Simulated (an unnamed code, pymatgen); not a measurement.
**Powder indexing, worked**

Radiation: neutrons of λ = 1.494 Å. One phase. It contains Ta and H.

Calculated pattern (pymatgen): kinematic powder neutron diffraction, constant wavelength, bound coherent scattering lengths of natural elements, Lorentz factor 1/(sin² θ cos θ), nuclear scattering alone, isotropic B of 0.35 Å² (Ta) and 0.85 Å² (H). Listed are lines of intensity 0.1 or more between 5° and 80°.

| 2θ (°) | d (Å) | I |
| --- | --- | --- |
| 29.100 | 2.9735 | 99.5 |
| 41.621 | 2.1026 | 100.0 |
| 51.587 | 1.7167 | 6.0 |
| 60.324 | 1.4867 | 3.2 |
| 68.354 | 1.3298 | 82.8 |
| 75.957 | 1.2139 | 70.3 |

**Task.** Index the lines, give the cell and say what the absences tell of the space group.

Take 1/d² = (2 sin θ/λ)² for each line. The values are whole multiples N of one number, 0.113103 Å⁻², so the metric is cubic with N = h² + k² + l².

```
2θ (°)  1/d² (Å⁻²)  N  hkl  a = d√N (Å)
29.100     0.11311  1  100       2.9734
41.621     0.22620  2  110       2.9735
51.587     0.33931  3  111       2.9735
60.324     0.45242  4  200       2.9735
68.354     0.56552  5  210       2.9735
75.957     0.67862  6  211       2.9735
```

Cell: a = 2.9735 Å; volume 26.3 Å³.

In the true structure no condition holds for general hkl: the lattice is primitive. The space group sets no further condition on zones or rows. Absences alone leave P23, Pm-3, P432, P-43m and Pm-3m; intensities must choose among them.

The lines alone don't give the cell's content. In the model, 1 formula unit of TaH3 fills the cell, 6.6 Å³ a site, density 11.62 g/cm³.

Structure used (TaH3, Pm-3m (no. 221)):

| site | atom | x | y | z |
| --- | --- | --- | --- | --- |
| 1a | Ta | 0 | 0 | 0 |
| 3c | H | 1/2 | 1/2 | 0 |

A made-up structure: cell and coordinates come from a r2SCAN relaxation of a made-up starting structure.

What the underlying runs cost (TaH3), all on 4 threads of Intel Xeon Platinum 8375C at 2.90GHz (Ice Lake), shared host:

| program | run | level | atoms | k-mesh | cutoff | wall time |
| --- | --- | --- | --- | --- | --- | --- |
| pymatgen | neutron powder pattern | – | – | – | – | 1.3 s |
| unnamed code | cell relaxation | r2SCAN | 4 | 9×9×9 | 500 eV | 2.4 s |

[Logs are printed without paths, hosts, clocks, repeated set-up lines and the standing remarks that a program may print on its own settings, such as how far it seeks lower states.]

[A formula made up here can match a known compound.]
